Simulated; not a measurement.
## Simulated STM of alpha-In2S3 ferroelectric layer, 2 layers, AB

What would an STM show on alpha-In2S3 ferroelectric layer, 2 layers, AB at several biases?

Main program and level: unnamed code; plane-wave DFT, PBE-D3(BJ), built-in PAW, in the first sound run; inputs show where later runs differ.

## 1. The structure

The cell holds 10 atoms: 6 S and 4 In. Its edges and angles: a = 3.940 Å, b = 3.940 Å, c = 63.550 Å, α = 90.0°, β = 90.0°, γ = 120.0°. Vacuum lies along c.

As a file:

```cif
data_structure
_symmetry_space_group_name_H-M 'P 1'
_symmetry_Int_Tables_number 1
_cell_length_a 3.9400
_cell_length_b 3.9400
_cell_length_c 63.5501
_cell_angle_alpha 90.000
_cell_angle_beta 90.000
_cell_angle_gamma 120.000
_cell_volume 854.36
loop_
_atom_site_label
_atom_site_type_symbol
_atom_site_fract_x
_atom_site_fract_y
_atom_site_fract_z
_atom_site_occupancy
S1 S 0.00000 0.00000 0.37215 1
In2 In 0.33333 0.66667 0.39163 1
S3 S 0.33333 0.66667 0.43050 1
In4 In 0.66667 0.33333 0.45673 1
S5 S 0.00000 0.00000 0.47640 1
S6 S 0.66667 0.33333 0.52360 1
In7 In 0.00000 0.00000 0.54309 1
S8 S 0.00000 0.00000 0.58196 1
In9 In 0.33333 0.66667 0.60818 1
S10 S 0.66667 0.33333 0.62785 1
```

## 2. Relaxing the slab

The starting cell is a guess, so the in-plane lattice and the atoms are relaxed first, with the slab cut off from its images along the normal.

Input file input.yaml:

```yaml
crystal:
  lattice:
    - [3.94, 0.0, 0.0]
    - [-1.97, 3.4121400909, 0.0]
    - [0.0, 0.0, 63.5501318428]
  atoms:
    - { symbol: S, position: [0.0, 0.0, 0.372147143] }
    - { symbol: In, position: [0.3333333333, 0.6666666667, 0.3916336893] }
    - { symbol: S, position: [0.3333333333, 0.6666666667, 0.4305006425] }
    - { symbol: In, position: [0.6666666667, 0.3333333333, 0.4567270764] }
    - { symbol: S, position: [0.0, 0.0, 0.4763965871] }
    - { symbol: S, position: [0.6666666667, 0.3333333333, 0.5236034129] }
    - { symbol: In, position: [0.0, 0.0, 0.5430899592] }
    - { symbol: S, position: [0.0, 0.0, 0.5819569124] }
    - { symbol: In, position: [0.3333333333, 0.6666666667, 0.6081833463] }
    - { symbol: S, position: [0.6666666667, 0.3333333333, 0.627852857] }
  periodic: [true, true, false]
kpoints:
  mp_grid: { grid: [8, 8, 1] }
hamiltonian:
  xc: pbe
  dispersion: d3bj
scf:
  occupations: { method: fermi_dirac, width: 0.05 }
  convergence: { dr2_threshold: 1.0e-09 }
relax:
  f_tol: 0.015
  max_steps: 90
  cell: {}
output:
  write_potential: true
  write_density: true
  volumetric_format: npy
```

Started as:

```
$ dft run input.yaml --threads 2 --pin off --max-ram 3072MiB --backend cpu --events-out ev --progress --plain --runs-dir out
```

Numbers of over 12 decimals in the logs are rounded to 6 here.

Log:

```text
Warning: relax.cell: scf.convergence.dr2_threshold = 1e-9 eV is looser than the 1.4512325882e-10 eV advised for a relaxation that steers and ends on the stress (1e-10 eV for each atom of the cell: 10, times the square of relax.cell.stress_2d_tol = 0.05 N/m over 26.3 Å (the atoms' height at the walk's start and 5 Å past either face), 1.905e-2 GPa, over a crystal's default 0.05). What an SCF threshold leaves in a stress goes as its square root, and in the free energy as the threshold itself, and one threshold admits the most on a small cell: [figures from the program's tests cut] Set scf.convergence.dr2_threshold to 1.4512325882e-10 eV or tighter. [rest of the remark cut]
Engine: dft, x86_64-unknown-linux-gnu
Pseudopotentials: kind: paw
Pseudopotential: S, paw, valence charge 6, recommended cutoff 420 eV (normal), S.paw
Pseudopotential: In, paw, valence charge 13, recommended cutoff 420 eV (normal), In.paw
Functional definition: PBE
  parameter kappa = 0.804
  parameter beta = 0.066725
  exchange = pbe_x(kappa = kappa, mu = beta*pi^2/3)
  correlation = pbe_c(beta = beta)
Crystal: 10 atoms, lattice volume = 854.357 Å³
Basis set: ecut = 420 eV, 16929 PW (Γ), exchange–correlation on 54×54×864 points (8 copies of the dense FFT grid, shifted against one another)
Bands: 54, of which v1, the nominal top of the filled ones, is band 44 counted from 1 (43 counted from 0)
Symmetry: 6 space group operations
Space group: P3m1 (ITA 156), of the structure as read, at distance tolerance 9.5e-5 Å
k-points: 10 of 64 (time reversal used)
Non-local potential: S, projectors of the file, l = 0: 2, l = 1: 2, l = 2: 2
Non-local potential: In, projectors of the file, l = 0: 2, l = 1: 2, l = 2: 2, l = 3: 2
PAW form: soft (Blöchl's): semilocal exchange-correlation on the pseudo side does not see the compensation charge
PAW one-centre angular grid: S, 110 points (default); XC on 64 Gauss nodes
PAW one-centre angular grid: In, 590 points (default); XC on 64 Gauss nodes
Initial density: superposition of atomic densities (neutral atoms: chi_scale 0, normalization atom), corrected by the library's trained network
Initial wavefunctions: pseudopotential atomic-orbital guess
Functional: x = pbe(κ = 0.804, μ = 0.219515), c = pbe(β = 0.066725)
SCF iter   1: F=—  HF=-27811.524653 eV  |F-HF|=—  |Δ(HF+E_count)|=         —  Δρ=8.48e-4  dr2=3.13e-1  ethr=1.77e-3  ⟨swp⟩=14.1  Hψ=3397  notcnv=0  defer=8
preconditioner: auto → Resta (q_TF=auto, 1.868 Å⁻¹)  ε∞=1.9  [insulator: Δε(μ)=1.063 eV  Ē_g=12.829 eV  σ=0.050 eV  W_gap=1.00  n_scr=78 (ndim 8)  ℏωp=11.9 eV  f_vac=0.690  D(μ)=0.00/eV (n_scr^D=0)  ε∞_Penn≈1.9  vacuum switching on, ρ_ref=1.2e-2 e/Å³]
SCF iter   2: F=—  HF=-27811.910491 eV  |F-HF|=—  |Δ(HF+E_count)|=   3.86e-1  Δρ=9.32e-3  dr2=7.26e1  ethr=3.56e-4  ⟨swp⟩=4.7  Hψ=905  notcnv=0  defer=40  recentre
preconditioner: auto → LDOS  [metal: Δε(μ)=0.062 eV  Ē_g=12.519 eV  σ=0.050 eV  W_gap=0.30  n_scr=78 (ndim 8)  ℏωp=11.9 eV  f_vac=0.690  D(μ)=7.50/eV (n_scr^D=24)  β→1.0]
SCF iter   3: F=—  HF=-27811.518398 eV  |F-HF|=—  |Δ(HF+E_count)|=   3.92e-1  Δρ=6.56e-4  dr2=2.52e-1  ethr=3.56e-4  ⟨swp⟩=4.2  Hψ=880  notcnv=0  defer=22
SCF iter   4: F=—  HF=-27811.509954 eV  |F-HF|=—  |Δ(HF+E_count)|=   8.44e-3  Δρ=5.28e-4  dr2=1.99e-1  ethr=2.87e-4  ⟨swp⟩=1.3  Hψ=633  notcnv=0  defer=27
SCF iter   5: F=—  HF=-27811.498130 eV  |F-HF|=—  |Δ(HF+E_count)|=   1.18e-2  Δρ=4.18e-4  dr2=1.30e-1  ethr=2.26e-4  ⟨swp⟩=1.2  Hψ=509  notcnv=0  defer=27
SCF iter   6: F=—  HF=-27811.492840 eV  |F-HF|=—  |Δ(HF+E_count)|=   5.29e-3  Δρ=3.61e-4  dr2=7.95e-2  ethr=1.47e-4  ⟨swp⟩=1.2  Hψ=632  notcnv=0  defer=39
SCF iter   7: F=—  HF=-27811.487732 eV  |F-HF|=—  |Δ(HF+E_count)|=   5.11e-3  Δρ=2.74e-4  dr2=4.09e-2  ethr=9.03e-5  ⟨swp⟩=1.3  Hψ=509  notcnv=0  defer=39
SCF iter   8: F=—  HF=-27811.484739 eV  |F-HF|=—  |Δ(HF+E_count)|=   2.99e-3  Δρ=3.07e-4  dr2=6.97e-3  ethr=4.65e-5  ⟨swp⟩=2.6  Hψ=651  notcnv=0  defer=39
SCF iter   9: F=—  HF=-27811.484566 eV  |F-HF|=—  |Δ(HF+E_count)|=   1.73e-4  Δρ=1.62e-4  dr2=4.86e-3  ethr=7.92e-6  ⟨swp⟩=2.2  Hψ=751  notcnv=0  defer=40
SCF iter  10: F=—  HF=-27811.484295 eV  |F-HF|=—  |Δ(HF+E_count)|=   2.72e-4  Δρ=8.28e-5  dr2=1.04e-3  ethr=5.52e-6  ⟨swp⟩=1.2  Hψ=499  notcnv=0  defer=40
SCF iter  11: F=—  HF=-27811.484224 eV  |F-HF|=—  |Δ(HF+E_count)|=   7.10e-5  Δρ=4.89e-5  dr2=2.12e-4  ethr=1.18e-6  ⟨swp⟩=2.0  Hψ=651  notcnv=0  defer=40
SCF iter  12: F=—  HF=-27811.484212 eV  |F-HF|=—  |Δ(HF+E_count)|=   1.14e-5  Δρ=2.26e-5  dr2=2.58e-5  ethr=2.41e-7  ⟨swp⟩=2.2  Hψ=749  notcnv=0  defer=40
SCF iter  13: F=—  HF=-27811.484139 eV  |F-HF|=—  |Δ(HF+E_count)|=   7.35e-5  Δρ=1.02e-5  dr2=1.53e-5  ethr=2.94e-8  ⟨swp⟩=2.2  Hψ=915  notcnv=0  defer=40
SCF iter  14: F=—  HF=-27811.484135 eV  |F-HF|=—  |Δ(HF+E_count)|=   3.37e-6  Δρ=4.34e-6  dr2=3.33e-6  ethr=1.74e-8  ⟨swp⟩=2.4  Hψ=825  notcnv=0  defer=40
SCF iter  15: F=—  HF=-27811.484329 eV  |F-HF|=—  |Δ(HF+E_count)|=   1.94e-4  Δρ=2.32e-6  dr2=9.34e-8  ethr=3.79e-9  ⟨swp⟩=2.2  Hψ=755  notcnv=0  defer=40
SCF iter  16: F=—  HF=-27811.484329 eV  |F-HF|=—  |Δ(HF+E_count)|=   1.72e-8  Δρ=1.06e-6  dr2=2.45e-8  ethr=1.06e-10  ⟨swp⟩=3.0  Hψ=1067  notcnv=0  defer=40
SCF iter  17: F=—  HF=-27811.484329 eV  |F-HF|=—  |Δ(HF+E_count)|=  5.09e-11  Δρ=4.32e-7  dr2=7.66e-9  ethr=2.79e-11  ⟨swp⟩=2.6  Hψ=961  notcnv=0  defer=40
SCF iter  18: F=—  HF=-27811.484329 eV  |F-HF|=—  |Δ(HF+E_count)|=  1.53e-10  Δρ=1.77e-7  dr2=1.01e-9  ethr=8.71e-12  ⟨swp⟩=3.1  Hψ=904  notcnv=0  defer=40
SCF iter  19: F=-27811.484329 eV  HF=-27811.484329 eV  |F-HF|=2.00e-10  |Δ(HF+E_count)|=   1.07e-9  Δρ=1.01e-7  dr2=3.29e-10  ethr=1.14e-12  ⟨swp⟩=9.9  Hψ=3886  notcnv=0
SCF 1 converged in 19 iterations: F = -27811.484329 eV  dr2 = 3.29e-10
  greatest PAW one-centre occupation: 0.985 electrons in one spin orbital (limit 2), on the In atom at site 3 (counted from 0), in its partial waves of l = 2
relax step   1: F+E_penalty+E_count = -27811.48432906 eV  Δ(F+E_penalty+E_count) = +0.000e0 eV  max|allowed force component| = 7.630e-1 eV/Å  Δτ_max = 0.0000 Å  P = -6.277 N/m  Ω = 854.357 Å³  fix = [c, alpha, beta]  reactions: c -0.000 N/m  (19 SCF iters, accepted)
Crystal: 10 atoms, lattice volume = 834.888 Å³
Basis set: ecut = 420 eV, 16509 PW (Γ), exchange–correlation on 54×54×864 points (8 copies of the dense FFT grid, shifted against one another)
Initial density: handed on by an earlier stage of this run
Initial wavefunctions: those handed on with the density
iter 1 solved again at ethr=3.58e-4 eV; its pass at ethr=3.10e-3 eV (dr2=3.15e-1 eV) is discarded
[...]
SCF iter  11: F=—  HF=-27811.726980 eV  |F-HF|=—  |Δ(HF+E_count)|=  9.24e-10  Δρ=4.86e-7  dr2=4.09e-9  ethr=8.98e-11  ⟨swp⟩=2.9  Hψ=898  notcnv=0  defer=40
SCF iter  12: F=-27811.726980 eV  HF=-27811.726980 eV  |F-HF|=2.32e-9  |Δ(HF+E_count)|=   1.14e-9  Δρ=1.98e-7  dr2=5.83e-10  ethr=1.14e-12  ⟨swp⟩=12.0  Hψ=4742  notcnv=0
SCF 3 converged in 12 iterations: F = -27811.726980 eV  dr2 = 5.83e-10
relax step   3: F+E_penalty+E_count = -27811.72697953 eV  Δ(F+E_penalty+E_count) = -4.575e-2 eV  max|allowed force component| = 1.420e-1 eV/Å  Δτ_max = 0.1946 Å  P = +0.070 N/m  Ω = 829.452 Å³  energy of the carried Pulay correction = +1.377e-3 eV  fix = [c, alpha, beta]  reactions: c +0.000 N/m  (12 SCF iters, accepted)
[...]
relax step   4: F+E_penalty+E_count = -27811.72911336 eV  Δ(F+E_penalty+E_count) = -2.134e-3 eV  max|allowed force component| = 5.982e-2 eV/Å  Δτ_max = 0.0370 Å  P = +0.040 N/m  Ω = 830.179 Å³  energy of the carried Pulay correction = +1.337e-3 eV  fix = [c, alpha, beta]  reactions: c +0.000 N/m  (10 SCF iters, accepted)
[...]
relax step   5: F+E_penalty+E_count = -27811.72939314 eV  Δ(F+E_penalty+E_count) = -2.798e-4 eV  max|allowed force component| = 2.135e-2 eV/Å  Δτ_max = 0.0083 Å  P = -0.003 N/m  Ω = 830.787 Å³  energy of the carried Pulay correction = +1.303e-3 eV  fix = [c, alpha, beta]  reactions: c -0.000 N/m  (9 SCF iters, accepted)
[...]
relax step   6: F+E_penalty+E_count = -27811.72943127 eV  Δ(F+E_penalty+E_count) = -3.813e-5 eV  max|allowed force component| = 1.389e-2 eV/Å  Δτ_max = 0.0048 Å  P = +0.001 N/m  Ω = 830.685 Å³  energy of the carried Pulay correction = +1.308e-3 eV  fix = [c, alpha, beta]  reactions: c +0.000 N/m  (9 SCF iters, accepted)
Initial wavefunctions: pseudopotential atomic-orbital guess (no wavefunctions were taken with the density)
iter 1 solved again at ethr=1.91e-7 eV; its pass at ethr=3.10e-3 eV (dr2=1.68e-4 eV) is discarded
SCF iter   1: F=—  HF=-27811.727914 eV  |F-HF|=—  |Δ(HF+E_count)|=         —  Δρ=2.30e-5  dr2=7.89e-7  ethr=1.91e-7  ⟨swp⟩=5.7  Hψ=6096  notcnv=0
preconditioner: auto → LDOS  [insulator: Δε(μ)=0.569 eV  Ē_g=13.006 eV  σ=0.050 eV  W_gap=0.55  n_scr=54 (ndim 8)  ℏωp=12.1 eV  f_vac=0.698  D(μ)=0.49/eV (n_scr^D=6)  ε∞_Penn≈1.9  β→1.0]
SCF iter   2: F=—  HF=-27811.728021 eV  |F-HF|=—  |Δ(HF+E_count)|=   1.07e-4  Δρ=8.31e-6  dr2=3.80e-7  ethr=8.96e-10  ⟨swp⟩=3.6  Hψ=1502  notcnv=0
SCF iter   3: F=—  HF=-27811.728021 eV  |F-HF|=—  |Δ(HF+E_count)|=   1.61e-7  Δρ=2.52e-6  dr2=6.80e-8  ethr=4.32e-10  ⟨swp⟩=2.0  Hψ=976  notcnv=0
SCF iter   4: F=—  HF=-27811.728021 eV  |F-HF|=—  |Δ(HF+E_count)|=   1.48e-8  Δρ=6.91e-7  dr2=2.47e-8  ethr=7.73e-11  ⟨swp⟩=3.0  Hψ=1316  notcnv=0
SCF iter   5: F=—  HF=-27811.728021 eV  |F-HF|=—  |Δ(HF+E_count)|=   1.32e-9  Δρ=2.43e-7  dr2=1.01e-9  ethr=1.14e-12  ⟨swp⟩=15.2  Hψ=5097  notcnv=0
SCF iter   6: F=-27811.728021 eV  HF=-27811.728021 eV  |F-HF|=6.37e-10  |Δ(HF+E_count)|=  2.95e-10  Δρ=8.86e-8  dr2=1.12e-10  ethr=1.14e-12  ⟨swp⟩=9.2  Hψ=3524  notcnv=0
SCF 7 converged in 6 iterations: F = -27811.728021 eV  dr2 = 1.12e-10
relax step   7: F+E_penalty+E_count = -27811.72802086 eV  Δ(F+E_penalty+E_count) = +1.410e-3 eV  max|allowed force component| = 1.389e-2 eV/Å  Δτ_max = 0.0000 Å  P = +0.006 N/m  Ω = 830.685 Å³  fix = [c, alpha, beta]  reactions: c +0.000 N/m  stress off target by 5.52e-3 N/m on what of the cell is left free  SCF on the basis re-selected at this cell (its energy is not comparable with the rows above)  (6 SCF iters)
basis re-selected at this cell: Δ(F+E_penalty+E_count) = +1.410e-3 eV, ΔP = +0.004 N/m vs the last step (what re-selecting the basis moved, of the pressure what is left beyond the Pulay correction that the steps carried, after the strain that the cell walked since its last selection, with what the two solves' SCF thresholds leave and, on support functions, any second-order correction that the steps lacked; it is no m [...]
WARN: The output density's exchange-correlation potential varies sharply where the density is thin. Do not read a vacuum level from v_tot or v_xc, or from such a field of the output density. On a cell that repeats whose density bears no net charge and no dipole along the vacuum's axis use v_es (v_loc + v_h of the components); under efield.dipole_correction with no amplitude use v_es + v_field, which holds any externa [...]
SCF converged after 6 iterations
Free energy (F): -27811.728021 eV
Harris-Foulkes:  -27811.728021 eV  (|F-HF|=6.37e-10)
Internal energy: -27811.723053 eV  (E = F + TS)
E sigma→0 (E₀):  -27811.725537 eV
Entropy (-TS):   -0.004968 eV (-0.497 meV/atom)
Fermi energy:    -5.620363 eV
--- Per-component energies (eV) ---
  E_band       = -1340.746738
  E_kinetic    = 1611.955593
  E_local      = -536658.333766  (includes V_loc(G=0)·N_el)
  E_nonlocal   = 1646.619253
  E_hartree    = 267116.744730
  E_xc         = -1439.310571
  E_vxc        = -916.329794  (∫ρ·V_xc dr)
  E_paw        = -20231.488649  (= ΣΔE_a)
  E_vpaw       = -1258.148572  (= ΣTr[D̂ρ^β])
  E_aug_tail   = 0.000115  (compensation charges beyond the density's cutoff)
  E_ewald      = 260144.730423
  E_disp       = -2.640180  (pairwise vdW)
  E_smearing   = -0.004968  (= −TS)
  E_closure    = 0.000000  (closes the sum)
  Σ components = -27811.728021   (vs F -27811.728021, Δ=0.00e0)
--- Forces (eV/Å), atoms counted from 1 ---
  atom   1  S     -0.00000000    -0.00000000     0.00111985
  atom   2  In     0.00000000     0.00000000    -0.00300301
  atom   3  S      0.00000000    -0.00000000     0.00732829
  atom   4  In     0.00000000    -0.00000000    -0.01388882
  atom   5  S      0.00000000     0.00000000     0.00858348
  atom   6  S     -0.00000000    -0.00000000    -0.00184496
  atom   7  In     0.00000000     0.00000000     0.00094548
  atom   8  S      0.00000000    -0.00000000     0.00468957
  atom   9  In     0.00000000    -0.00000000    -0.00976703
  atom  10  S      0.00000000     0.00000000     0.00583570
  max |Σ_I F_I| component: 1.45e-6 eV/Å
--- 2D stress c σ (N/m, compression-positive) ---
        0.005519      -0.000000      -0.000000
       -0.000000       0.005519      -0.000000
       -0.000000      -0.000000       0.000000
  P = ½ c Tr σ = 0.0055 N/m
--- Band table (eV; the first three rows and the last of 10) ---
  k-point 0: bands = [... 40 lower, -6.1958, -6.1958, -5.8134, -5.8134, -5.6302, -4.5457, -3.8119, -3.0059, ... 6 higher]
  k-point 1: bands = [... 40 lower, -6.4709, -6.4683, -6.1931, -5.7680, -5.0613, -3.9341, -3.4781, -2.4936, ... 6 higher]
  k-point 2: bands = [... 40 lower, -6.9307, -6.9102, -6.2999, -5.8019, -4.5203, -3.7225, -3.3741, -2.9243, ... 6 higher]
  k-point 9: bands = [... 40 lower, -7.7670, -7.2177, -6.9719, -5.9836, -3.9866, -3.8772, -2.8572, -2.7022, ... 6 higher]
  the weakly bound empty levels are not read free of the cell's end (no_gap_told)
--- Relaxed structure (6 steps of the walk, 6 accepted, 1 SCFs on fresh bases) ---
  F+E_penalty+E_count = -27811.72802086 eV   max|allowed force component| = 1.389e-2 eV/Å   (the final SCF, on the basis selected at the relaxed cell)
  cell:  # Å, volume = 830.6851 Å³
    - [3.885033, 0, 0]
    - [-1.942516, 3.364537, 0]
    - [0, 0, 63.5501318428]
  atoms:
    - { symbol: S, position: [8.63503496285711e-18, 0, 0.376969] }
    - { symbol: In, position: [0.333333, 0.666667, 0.395142] }
    - { symbol: S, position: [0.333333, 0.666667, 0.432899] }
    - { symbol: In, position: [0.666667, 0.333333, 0.458209] }
    - { symbol: S, position: [1.6583219797775516e-18, 0, 0.477323] }
    - { symbol: S, position: [0.666667, 0.333333, 0.523292] }
    - { symbol: In, position: [-3.279247198058679e-18, 0, 0.541259] }
    - { symbol: S, position: [-5.2672346131495946e-18, 0, 0.579016] }
    - { symbol: In, position: [0.333333, 0.666667, 0.604382] }
    - { symbol: S, position: [0.666667, 0.333333, 0.623602] }
```

Run time: 74 s. Hardware: 2 threads of AMD EPYC 9R45, shared host; peak memory 1.2 GiB; 2.4 min of CPU time.

Relaxation path:

```tsv
step	energy less that of the first step (eV)	largest force component (eV/Å)	volume (Å³)
1	0.0000	0.7630	854.36
2	-0.1969	0.3326	834.89
3	-0.2427	0.1420	829.45
4	-0.2448	0.0598	830.18
5	-0.2451	0.0214	830.79
6	-0.2451	0.0139	830.69
7*	-0.2437	0.0139	830.69
```

Relaxation steps marked * repeat the geometry before them on a plane-wave basis chosen anew for their cell, so energy and pressure can jump there.

The run keeps the 6 symmetry operations that it works with, so distortions that break them were not tested.

```tsv
cell as run	before	after	change
a (Å)	3.940	3.885	-1.4 %
b (Å)	3.940	3.885	-1.4 %
```

The atoms that moved most (Å, along periodic axes as changes of fractional coordinates times the final cell, across vacuum about the mean position):

```tsv
atom	dx	dy	dz	length
S1	0.000	0.000	0.306	0.306
S10	0.000	0.000	-0.270	0.270
In9	0.000	0.000	-0.242	0.242
In2	0.000	0.000	0.223	0.223
S8	0.000	0.000	-0.187	0.187
S3	0.000	0.000	0.152	0.152
In7	0.000	0.000	-0.116	0.116
In4	0.000	0.000	0.094	0.094
```

This step gave:

```
energy at zero smearing : -27811.7255 eV
```

The lattice constant a goes from 3.940 to 3.885 Å.

(Continued in part 2 of 3.)

[Logs are printed without paths, hosts, clocks, repeated set-up lines and the standing remarks that a program may print on its own settings, such as how far it seeks lower states.]

[Hosts, paths, dates, database ids (printed as entryN), source tags and the programs' standing remarks are cut or masked in the printed files.]
